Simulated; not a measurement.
# Ba2BeWO6: complex band structure

Wanted: the relaxed cell of Ba2BeWO6, its band edges and its decay constants. It is built by putting Be for Sr in the Ba2SrWO6 structure of space group R-3, with the volume rescaled by atomic radii. The parent structure comes from the Materials Project.

Main program and level: unnamed code; r2SCAN DFT, plane waves, PAW files, in the first sound run; inputs show where later runs differ.

This is a report of a sequence of runs, with most program output left out.

The structure was built from a prototype and need not be the compound's stable phase.

## (1) Set-up

It takes space group R-3 (No. 148, trigonal). Conventional cell: a = 5.895 Å, b = 5.895 Å, c = 14.132 Å, α = 90.00°, β = 90.00°, γ = 120.00°. Nearest to Ba lie 12 O at 2.60 to 3.32 Å. Nearest to Be lie 6 O at 2.33 Å. Nearest to W lie 6 O at 1.87 Å. O has 1 W at 1.87 Å and 1 Be at 2.33 Å and 4 Ba at 2.60 to 3.32 Å nearest. It derives from Ba2SrWO6. Be for Sr in the Ba2SrWO6 structure of space group R-3. Farther neighbours and most contacts between anions are not listed.

## (2) Relaxing the new crystal

The substituted atoms don't fit the parent's cell, so cell and atoms relax together. A small smearing keeps the run stable in case the gap closes on the way.

input.yaml

```yaml
crystal:
  lattice:
    - [2.9477320974, 1.7018739199, 4.7107466127]
    - [-2.9477320974, 1.7018739199, 4.7107466127]
    - [0.0, -3.4037478398, 4.7107466127]
  atoms:
    - { symbol: Ba, position: [0.746828, 0.746828, 0.746828] }
    - { symbol: Ba, position: [0.253172, 0.253172, 0.253172] }
    - { symbol: Be, position: [0.0, 0.0, 0.0] }
    - { symbol: W, position: [0.5, 0.5, 0.5] }
    - { symbol: O, position: [0.782256, 0.285898, 0.660721] }
    - { symbol: O, position: [0.714102, 0.339279, 0.217744] }
    - { symbol: O, position: [0.285898, 0.660721, 0.782256] }
    - { symbol: O, position: [0.660721, 0.782256, 0.285898] }
    - { symbol: O, position: [0.339279, 0.217744, 0.714102] }
    - { symbol: O, position: [0.217744, 0.714102, 0.339279] }
kpoints:
  mp_grid: { grid: [4, 4, 4] }
scf:
  occupations: { method: gaussian, width: 0.03 }
hamiltonian:
  xc: r2scan
output:
  forces: true
  stress: true
relax:
  f_tol: 0.02
  max_steps: 60
  cell: {}
```

Command:

```console
$ dft run input.yaml --threads 2 --pin off --max-ram 4096MiB --backend cpu --events-out ev --progress --plain --runs-dir out
```

Run time: 59 s. Hardware: 2 threads of Arm Neoverse V1, shared host; peak memory 0.89 GiB; 1.9 min of CPU time.

The steps of the relaxation:

| step | energy less that of the first step (eV) | largest force component (eV/Å) | pressure (GPa) | volume (Å³) |
| --- | --- | --- | --- | --- |
| 1 | 0.0000 | 2.9735 | 1.83 | 141.79 |
| 2 | -2.3311 | 0.8450 | -1.23 | 127.54 |
| 3 | -2.8526 | 0.5219 | -1.09 | 122.68 |
| 4 | -2.8792 | 0.4587 | -0.61 | 122.87 |
| 5 | -2.9168 | 0.0042 | -0.14 | 123.12 |
| 6 | -2.9169 | 0.0043 | 0.02 | 122.98 |
| 7* | -2.9085 | 0.0043 | 0.05 | 122.98 |
| 8 | -2.9085 | 0.0004 | 0.00 | 123.02 |
| 9* | -2.9085 | 0.0003 | 0.00 | 123.02 |

Relaxation steps marked * repeat the geometry before them on a plane-wave basis chosen anew for their cell, so energy and pressure can jump there.

Forces are held to the 6 operations that the run works with; a distortion that breaks them can't arise in this run.

| cell as run | before | after | change |
| --- | --- | --- | --- |
| a (Å) | 5.812 | 5.583 | -3.9 % |
| b (Å) | 5.812 | 5.583 | -3.9 % |
| c (Å) | 5.812 | 5.583 | -3.9 % |
| α (°) | 60.96 | 60.00 | -1.6 % |
| β (°) | 60.96 | 60.00 | -1.6 % |
| γ (°) | 60.96 | 60.00 | -1.6 % |
| volume (Å³/atom) | 14.18 | 12.30 | -13.2 % |

The atoms that moved most (Å, as changes of fractional coordinates times the final cell):

| atom | dx | dy | dz | length |
| --- | --- | --- | --- | --- |
| O5 | -0.013 | -0.384 | 0.078 | 0.392 |
| O10 | 0.013 | 0.384 | -0.078 | 0.392 |
| O7 | -0.327 | 0.203 | 0.078 | 0.392 |
| O6 | 0.327 | -0.203 | -0.078 | 0.392 |
| O8 | 0.339 | 0.181 | 0.078 | 0.392 |
| O9 | -0.339 | -0.181 | -0.078 | 0.392 |
| Ba1 | 0.000 | 0.000 | 0.043 | 0.043 |
| Ba2 | 0.000 | 0.000 | -0.043 | 0.043 |

This step gave:

| Property | Result |
| --- | --- |
| free energy | -25842.8621 eV |
| Fermi energy | 11.59 eV |
| pressure | -6.12e-4 GPa |

The largest force component on a free atom ends at 3.4e-4 eV/Å.

## (3) Band edges

The energy window and the wavevectors of the next steps follow from the band edges, so these are searched first, off the mesh as well.

input.yaml

```yaml
crystal:
  lattice:
    - [2.791287216, 1.6115504255, 4.5581866056]
    - [-2.791287216, 1.6115504255, 4.5581866056]
    - [0.0, -3.2231008511, 4.5581866056]
  atoms:
    - { symbol: Ba, position: [0.7500000832, 0.7500000832, 0.7500000832] }
    - { symbol: Ba, position: [0.2499999168, 0.2499999168, 0.2499999168] }
    - { symbol: Be, position: [0.0, 0.0, 0.0] }
    - { symbol: W, position: [0.5, 0.5, 0.5] }
    - { symbol: O, position: [0.7459255717, 0.2540728265, 0.7459153424] }
    - { symbol: O, position: [0.7459271735, 0.2540846576, 0.2540744283] }
    - { symbol: O, position: [0.2540728265, 0.7459153424, 0.7459255717] }
    - { symbol: O, position: [0.7459153424, 0.7459255717, 0.2540728265] }
    - { symbol: O, position: [0.2540846576, 0.2540744283, 0.7459271735] }
    - { symbol: O, position: [0.2540744283, 0.7459271735, 0.2540846576] }
kpoints:
  mp_grid: { grid: [6, 6, 6] }
  band_path: { path: [VBM, CBM], npoints: 30 }
scf:
  occupations: { method: fixed }
hamiltonian:
  xc: r2scan
output:
  eigenvalues: true
  write_potential: true
  write_density: true
  volumetric_format: npy
  elf: true
```

Elapsed: 32 s, on 2 threads; peak memory 0.82 GiB; 64 s of CPU time.

Numbers from this step:

| Quantity | Value |
| --- | --- |
| free energy | -25842.8631 eV |
| Fermi energy | 10.01 eV |
| gap on the k-mesh | 3.160 eV |
| gap on path | 3.160 eV, by band count; negative where bands overlap |
| direct gap on path | 3.211 eV |
| edge places on path | 0, 0.7958 1/A along the path |

The electronic bands at the labelled points (eV, zero at the Fermi level (highest filled level under fixed occupations); v1 is the highest filled band, c1 the lowest empty one):

| point | v4 | v3 | v2 | v1 | c1 | c2 | c3 | c4 |
| --- | --- | --- | --- | --- | --- | --- | --- | --- |
| VBM | -0.20 | 0.00 | 0.00 | 0.00 | 3.40 | 3.40 | 3.40 | 5.86 |
| halfway | -0.65 | -0.38 | -0.38 | -0.03 | 3.27 | 3.89 | 3.89 | 6.87 |
| CBM | -1.00 | -0.78 | -0.78 | -0.05 | 3.16 | 4.30 | 4.30 | 6.54 |

ELF in the ac plane of the conventional cell at fractional y = 0.000, with atoms of Ba and Be and W and O within 0.2 Å of it. It is the smooth field of the valence electrons, not physical close to the nuclei.

Ten even steps from '_' (0.01) to '@' (0.84), each cell a mean:
```
__..------..______..::----::__
__::**%%##==..____--**%%##==..
__..==####==..____::**##**::__
==::..::::....::....::::..::--
@@@@##::__--##%%##++..__++%%@@
..**@@++..##@@**%%@@==::%%@@::
--##@@==..**@@%%%%%%--..%%@@++
%%%%++..__::==**++--____--##%%
....::----..________::==::....
..::++%%%%==..____::##%%##--..
++====**##==..____::**##++--==
==##==::::..________::::::**++
**##------::______..--==::++**
--::==##%%==..____--##%%**----
__..++####==______::**##**--..
--::..::::..__....__..::..::--
%%@@##::__--**%%##++..__++%%@@
..**@@++..##@@**%%@@==::%%@@::
--##@@==..##@@##%%%%--..%%@@++
@@%%++..__::++****--..__--##%%
......--==::....__..--==::....
__..++%%%%++..____--##%%##--__
__::++##**==..____::**##**==..
____::::....________..::::..__
```
Columns run along a (5.6 Å), rows up along c (13.7 Å), edges of the conventional cell, whose origin can differ from the input's. Atoms in or near the plane, at fractional coordinates: Ba at (0.00, 0.75), Ba at (0.00, 0.25), Be at (0.00, 0.00), W at (0.00, 0.50), O at (0.50, 0.25), O at (0.50, 0.75).

Valence density in the ac plane of the conventional cell at fractional y = 0.000, with atoms of Ba and Be and W and O within 0.2 Å of it. It is the smooth field of the valence electrons, not physical close to the nuclei.

Ten steps, logarithmic in the rise over the least value, from '_' (0.0 e/Å³) to '@' (6.0 e/Å³), each cell a mean:
```
....::::::..______..::::::::..
..::--====--::....::======::..
__..--====--::....::====--::..
--::::::::::::::::::::::::::--
****==::..--++****==::..--++**
++****--::++%%@@@@**--::++**++
++**++--::==##@@%%**--::++****
++++--......--====::....::==++
::::::::::..........::::::::::
::--==++==--::....::==++==--::
##**++++==--......::==++++++##
@@@@**--::..______..::--++%%@@
@@%%**==--::______..::--++##@@
**++==++++--::....::==++++==++
::::--====--......::--====--::
--::::::..............::::::--
****==::..::==**++--....--++**
++****--::++%%@@@@**--::++**++
++**++--::==##@@%%**--::++****
++++--....::==++==--....::==++
::..::::::::......::::::::..::
....--====--::....--======::..
..::--====--......::--==--::..
__..::::....________..::::::..
```
Columns run along a (5.6 Å), rows up along c (13.7 Å), edges of the conventional cell, whose origin can differ from the input's. Atoms in or near the plane, at fractional coordinates: Ba at (0.00, 0.75), Ba at (0.00, 0.25), Be at (0.00, 0.00), W at (0.00, 0.50), O at (0.50, 0.25), O at (0.50, 0.75).

Electrostatic potential energy in the ac plane of the conventional cell at fractional y = 0.000, with atoms of Ba and Be and W and O within 0.2 Å of it. With pseudopotentials it is smooth inside the atoms' cores, unlike the true potential.

Values in eV, 24 rows by 15 columns, each cell a mean:
```
-24  -9   8  13  15  15  14  13  14  15  15  14  11   0 -19
  7  11  13  14  14  14  13  13  13  14  14  14  14  12   9
 14  14  15  14  14  14  13  12  12  14  14  14  15  15  14
  7   9  12  14  15  14  13  12  13  14  15  14  13  11   8
-18 -12   0  10  14  14  10   2   6  13  14  12   6  -7 -16
-32 -27 -14   5  13  11 -17 -33 -27   1  14  10  -5 -22 -30
-29 -24 -11   6  13  13  -7 -24 -17   7  14  10  -3 -20 -28
-10  -4   5  12  14  15  15  13  14  15  15  13   9   0  -8
 10  11  13  14  15  15  14  14  14  15  15  15  14  12  10
  8  10  12  13  14  14  14  13  13  14  14  13  13  11   9
-23 -13   2  10  13  14  14  13  13  14  14  12   7  -6 -20
-35 -34 -16   6  13  14  14  14  14  14  14  10  -3 -29 -35
-35 -32 -11   7  13  14  14  13  14  14  14  11  -1 -25 -34
-12  -3   7  11  13  14  14  13  13  14  14  12   9   2  -9
 10  12  13  14  14  14  14  13  14  14  14  14  14  13  11
  7   9  12  14  15  15  15  14  15  15  15  15  13  10   7
-18 -12   1  10  14  15  12   6   9  15  15  12   6  -7 -16
-32 -27 -14   5  13  11 -15 -31 -25   2  14  10  -5 -22 -30
-29 -24 -11   6  13  12 -10 -27 -20   5  14  10  -3 -20 -28
-10  -4   5  11  14  14  13  10  12  14  14  13   9   0  -8
 11  12  14  14  15  14  13  12  13  14  15  15  14  13  11
 13  14  15  14  14  14  13  12  12  14  14  14  14  15  14
  0   7  12  14  15  14  14  13  13  14  14  14  13  10   3
-31 -15   6  13  15  15  14  13  14  15  15  14  11  -4 -27
```
Columns run along a (5.6 Å; values clipped at the 3rd and 97th percentile), rows up along c (13.7 Å), edges of the conventional cell, whose origin can differ from the input's. Atoms in or near the plane, at fractional coordinates: Ba at (0.00, 0.75), Ba at (0.00, 0.25), Be at (0.00, 0.00), W at (0.00, 0.50), O at (0.50, 0.25), O at (0.50, 0.75).

The searched edges give 3.16 eV, as on the mesh.

## (4) Complex bands, plane (001)

This step: r2SCAN DFT, plane waves, PAW files; complex bands by layer matching along the plane's normal.

The same crystal is laid in a cell whose first two vectors span the (001) plane (indices of the standard conventional cell, whose axes can be ordered otherwise than in the bulk input). At fixed energy and wavevector in the plane the solver finds all kz, real and complex. A few wavevectors are listed, (0, 0) and (0, -0.5) in units of the plane's reciprocal vectors; the slowest state needn't be among them.

input.yaml

```yaml
crystal:
  lattice:
    - [5.582574432, 0.0, 0.0]
    - [2.791287216, 4.834651277, 0.0]
    - [2.791287216, 1.611550426, 4.558186606]
  atoms:
    - { symbol: Ba, position: [0.2499999168, 0.2499999168, 0.2500002496] }
    - { symbol: Ba, position: [0.7500000832, 0.7500000832, 0.7499997504] }
    - { symbol: Be, position: [0.0, 0.0, 0.0] }
    - { symbol: W, position: [0.5, 0.5, 0.5] }
    - { symbol: O, position: [0.7459271735, 0.254079543, 0.7459137406] }
    - { symbol: O, position: [0.745920457, 0.745920457, 0.2540862594] }
    - { symbol: O, position: [0.254079543, 0.254079543, 0.7459137406] }
    - { symbol: O, position: [0.254079543, 0.7459271735, 0.7459137406] }
    - { symbol: O, position: [0.745920457, 0.2540728265, 0.2540862594] }
    - { symbol: O, position: [0.2540728265, 0.745920457, 0.2540862594] }
kpoints:
  mp_grid: { grid: [6, 6, 6] }
scf:
  occupations: { method: fixed }
hamiltonian:
  xc: r2scan
output:
  eigenvalues: true
  transmission:
    leads: [[0, 0]]
    kpoints: [[0.0, 0.0], [0.0, -0.5]]
    e_range: [-1.0, 4.16]
    de: 0.1
```

Run time: 80 s. Hardware: 2 threads; peak memory 1.4 GiB; 2.7 min of CPU time.

This step gave:

- level to which the leads are filled: 1.580 eV from the Fermi level
- decay constant at the filling level, zone centre: 0.3644 Å⁻¹
- decay constant at the filling level, slowest listed point: 0.3644 Å⁻¹

K parallel (0, 0); values up to 1.5 1/Å, a degenerate pair printed once or twice; energies at which all values exceed this have no row. Table of Im kz of the slowest decaying states by energy, zero at the highest filled level on the SCF mesh:

| energy (eV) | decay 1 (Å⁻¹) | decay 2 (Å⁻¹) | decay 3 (Å⁻¹) | decay 4 (Å⁻¹) |
| --- | --- | --- | --- | --- |
| -1.00 | 0.214 | 0.251 | 0.442 | 0.448 |
| -0.80 | 0.222 | 0.275 | 0.329 | 0.461 |
| -0.60 | 0.0950 | 0.246 | 0.315 | 0.473 |
| -0.40 | 0.344 | 0.484 | 0.615 | 1.41 |
| -0.20 | 0.372 | 0.493 | 0.608 | 1.40 |
| 0.00 | 0.0137 | 0.0138 | 0.140 | 0.287 |
| 0.20 | 0.195 | 0.264 | 0.331 | 0.340 |
| 0.40 | 0.235 | 0.351 | 0.453 | 0.512 |
| 0.60 | 0.266 | 0.382 | 0.515 | 0.539 |
| 0.80 | 0.292 | 0.403 | 0.518 | 0.605 |
| 1.00 | 0.315 | 0.419 | 0.520 | 0.623 |
| 1.20 | 0.334 | 0.432 | 0.520 | 0.627 |
| 1.40 | 0.350 | 0.439 | 0.442 | 0.520 |
| 1.70 | 0.371 | 0.415 | 0.485 | 0.516 |
| 1.90 | 0.382 | 0.406 | 0.500 | 0.512 |
| 2.10 | 0.392 | 0.395 | 0.506 | 0.512 |
| 2.30 | 0.383 | 0.401 | 0.497 | 0.522 |
| 2.50 | 0.367 | 0.408 | 0.486 | 0.530 |
| 2.70 | 0.345 | 0.413 | 0.472 | 0.538 |
| 2.90 | 0.315 | 0.415 | 0.452 | 0.544 |
| 3.10 | 0.268 | 0.385 | 0.436 | 0.552 |
| 3.30 | 0.176 | 0.237 | 0.448 | 0.566 |
| 3.50 | 0.440 | 0.470 | 0.560 | 0.570 |
| 3.70 | 0.1 | 0.439 | 0.477 | 0.524 |
| 3.90 | 0.381 | 0.420 | 0.439 | 0.480 |
| 4.10 | 0.438 | 0.481 | 0.489 | 0.499 |

K parallel (0, -0.5); values up to 1.5 1/Å, a degenerate pair printed once or twice; energies at which all values exceed this have no row. The Im kz of the slowest decaying states by energy, zero at the highest filled level on the SCF mesh:

| energy (eV) | decay 1 (Å⁻¹) | decay 2 (Å⁻¹) | decay 3 (Å⁻¹) | decay 4 (Å⁻¹) |
| --- | --- | --- | --- | --- |
| -1.00 | 0.0117 | 0.0625 | 0.198 | 0.248 |
| -0.80 | 0.131 | 0.197 | 0.216 | 0.286 |
| -0.60 | 0.0273 | 0.167 | 0.189 | 0.254 |
| -0.40 | 0.0383 | 0.107 | 0.258 | 0.313 |
| -0.20 | 0.173 | 0.260 | 0.304 | 0.362 |
| 0.00 | 0.205 | 0.232 | 0.323 | 0.337 |
| 0.20 | 0.273 | 0.362 | 0.363 | 0.425 |
| 0.40 | 0.305 | 0.382 | 0.390 | 0.449 |
| 0.60 | 0.331 | 0.397 | 0.410 | 0.469 |
| 0.80 | 0.351 | 0.407 | 0.426 | 0.487 |
| 1.00 | 0.369 | 0.415 | 0.438 | 0.503 |
| 1.20 | 0.383 | 0.419 | 0.448 | 0.518 |
| 1.40 | 0.394 | 0.421 | 0.455 | 0.530 |
| 1.70 | 0.406 | 0.417 | 0.461 | 0.547 |
| 1.90 | 0.409 | 0.410 | 0.463 | 0.545 |
| 2.10 | 0.398 | 0.411 | 0.463 | 0.543 |
| 2.30 | 0.380 | 0.409 | 0.449 | 0.474 |
| 2.50 | 0.354 | 0.403 | 0.428 | 0.487 |
| 2.70 | 0.315 | 0.391 | 0.407 | 0.494 |
| 2.90 | 0.253 | 0.372 | 0.382 | 0.499 |
| 3.10 | 0.131 | 0.342 | 0.350 | 0.502 |
| 3.30 | 0.298 | 0.307 | 0.505 | 0.524 |
| 3.50 | 0.226 | 0.243 | 0.506 | 0.520 |
| 3.70 | 0.0456 | 0.115 | 0.507 | 0.516 |
| 3.90 | 0.240 | 0.507 | 0.511 | 0.581 |
| 4.10 | 0.339 | 0.506 | 0.506 | 0.575 |

At the listed wavevectors the last open channel is at -0.10 eV and the next at +3.20 eV on the grid. At +1.60 eV, the grid energy nearest the filling level (the middle of the gap on the SCF mesh), the slowest state at the listed wavevectors decays with κ = 0.364 Å⁻¹, its amplitude falling by e over 2.7 Å. Through 1 nm of this crystal that state's transmission falls by exp(−2 × 0.364 Å⁻¹ × 10 Å) = 6.8e-4.

## (5) Decay over the two-dimensional zone

The listed points could miss the slowest state, so one energy near mid-gap is solved on a mesh of 8×8.

input.yaml: that of step 4 with these lines changed.

```diff
@@ -24,6 +24,2 @@
   eigenvalues: true
-  transmission:
-    leads: [[0, 0]]
-    kpoints: [[0.0, 0.0], [0.0, -0.5]]
-    e_range: [-1.0, 4.16]
-    de: 0.1
+  transmission: { leads: [[0, 0]], kmesh: [8, 8], e_range: [1.58, 1.59], de: 0.05 }
```

Wall time 46 s (2 threads); peak memory 1.4 GiB; 90 s of CPU time.

This step gave:

| Quantity | Value |
| --- | --- |
| least decay constant on the mesh | 0.3631 Å⁻¹ |

Slowest decay constant (1/Å; 0 where a channel is open) over k1 and k2. At 1.5800 eV from the Fermi level.

Values, 8 rows by 8 columns:
```
0.423 0.425 0.425 0.423 0.407 0.431 0.431 0.407
0.430 0.425 0.430 0.431 0.417 0.424 0.417 0.431
0.423 0.423 0.431 0.424 0.392 0.392 0.424 0.431
0.402 0.407 0.417 0.392 0.363 0.392 0.417 0.407
0.423 0.431 0.424 0.392 0.392 0.424 0.431 0.423
0.430 0.431 0.417 0.424 0.417 0.431 0.430 0.425
0.423 0.407 0.431 0.431 0.407 0.423 0.425 0.425
0.402 0.423 0.430 0.423 0.402 0.423 0.430 0.423
```
Columns: k1 (b1) from -0.5 to 0.375; rows upwards: k2 (b2) from -0.5 to 0.375.

The least value on the mesh is 0.363 Å⁻¹ at +1.58 eV. At that energy the listed points give about 0.363 Å⁻¹ by interpolation, so the mesh holds no clearly slower state.

(Part 1 of 2 ends here.)

[Logs are printed without paths, hosts, clocks, repeated set-up lines and the standing remarks that a program may print on its own settings, such as how far it seeks lower states.]

[Hosts, paths, dates, database ids (printed as entryN), source tags and the programs' standing remarks are cut or masked in the printed files.]
